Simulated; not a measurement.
# Calculated records

```json
{"subject": "LiCaCl3 (model cell, started as cubic perovskite with Ca in the octahedra): the cell at rest", "lattice_ang": [[5.2669, -0.0, 0.0], [0.0, 5.2669, -0.0], [0.0, -0.0, 5.2669]], "atoms": [["Li", 1.0, 0.0, 0.0], ["Ca", 0.5, 0.5, 0.5], ["Cl", 0.5, 0.5, 1.0], ["Cl", 0.5, 1.0, 0.5], ["Cl", 0.0, 0.5, 0.5]], "method": "DFT PBEsol, scalar-relativistic, plane waves, PAW; PAW set soft_1", "program": "unnamed code", "settings_of_one_run": "cutoff 420 eV, 4×4×4 k-mesh, fixed occupations, PAW set soft 1", "cost": "4 runs, 9.5 s in all on 4 threads of Arm Neoverse V1, shared host (the runs of this entry)", "notes": "The structure was built from a prototype and need not be the compound’s stable phase. The PAW files were made for PBE and serve the other functionals too. The starting cell was built on a prototype and not taken from a measurement, so the phase need not exist.", "results": {"space_group_after_relaxation_within_0p01_a": "Pm-3m", "lattice_constant_a": "5.267 Å", "lattice_constant_b": "5.267 Å", "lattice_constant_c": "5.267 Å", "volume_per_atom": "29.2 Å³", "gap_on_the_k_mesh": "3.74 eV"}}
```

[Logs are printed without paths, hosts, clocks, repeated set-up lines and the standing remarks that a program may print on its own settings, such as how far it seeks lower states.]

[Hosts, paths, dates, database ids (printed as entryN), source tags and the programs' standing remarks are cut or masked in the printed files.]
